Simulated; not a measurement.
# Calculated records

## SrMgNCl (built on the sites of a database entry of Sr2NCl): relaxing the cell for a phonon run

It takes space group R3m (No. 160, trigonal). The conventional cell has a = 3.612 Å, b = 3.612 Å, c = 19.819 Å, α = 90.00°, β = 90.00°, γ = 120.00°. Nearest to Mg lie 3 N at 2.28 Å and 3 Cl at 2.91 Å. Sr has 3 N at 2.53 Å and 3 Cl at 3.04 Å nearest. Nearest to N lie 3 Mg at 2.28 Å and 3 Sr at 2.53 Å. Cl has 3 Mg at 2.91 Å and 3 Sr at 3.04 Å nearest. Farther neighbours and most contacts between anions are not listed.

```xyz
4
Lattice="1.8060 1.0427 6.6063 -1.8060 1.0427 6.6063 0.0000 -2.0854 6.6063" Properties=species:S:1:pos:R:3 pbc="T T T"
Mg    0.0000    0.0000    4.4387
Sr    0.0000    0.0000   15.2959
N     0.0000    0.0000   10.1290
Cl    0.0000    0.0000   -0.1352
```

```
method                                       : DFT PBE, scalar-relativistic, plane waves, norm-conserving pseudopotentials
program                                      : unnamed code
settings of one run                          : cutoff 1240 eV, 9×9×9 k-mesh, fixed occupations
cost                                         : 4 runs, 79 s in all on 8 threads of Intel Xeon Platinum 8488C (Sapphire Rapids), shared host (the runs of this entry)
notes                                        : The structure was built from a prototype and need not be the compound’s stable phase. The program’s warnings: metallic iterate. The starting cell was built on a prototype and not taken from a measurement, so the phase need not exist.
space group after relaxation (within 0.01 Å) : R3m
lattice constant a                           : 3.612 Å
lattice constant b                           : 3.612 Å
lattice constant c                           : 19.819 Å
volume per atom                              : 18.7 Å³
gap on the k-mesh                            : 2.12 eV
```

The largest force component left is 0.24 meV/Å and the pressure is 0.000 GPa, within the tolerances set. The cell now holds 18.66 Å³/atom. The relaxation keeps the symmetry of its start, so it says nothing on stability against lower symmetry.

[Logs are printed without paths, hosts, clocks, repeated set-up lines and the standing remarks that a program may print on its own settings, such as how far it seeks lower states.]

[Hosts, paths, dates, database ids (printed as entryN), source tags and the programs' standing remarks are cut or masked in the printed files.]
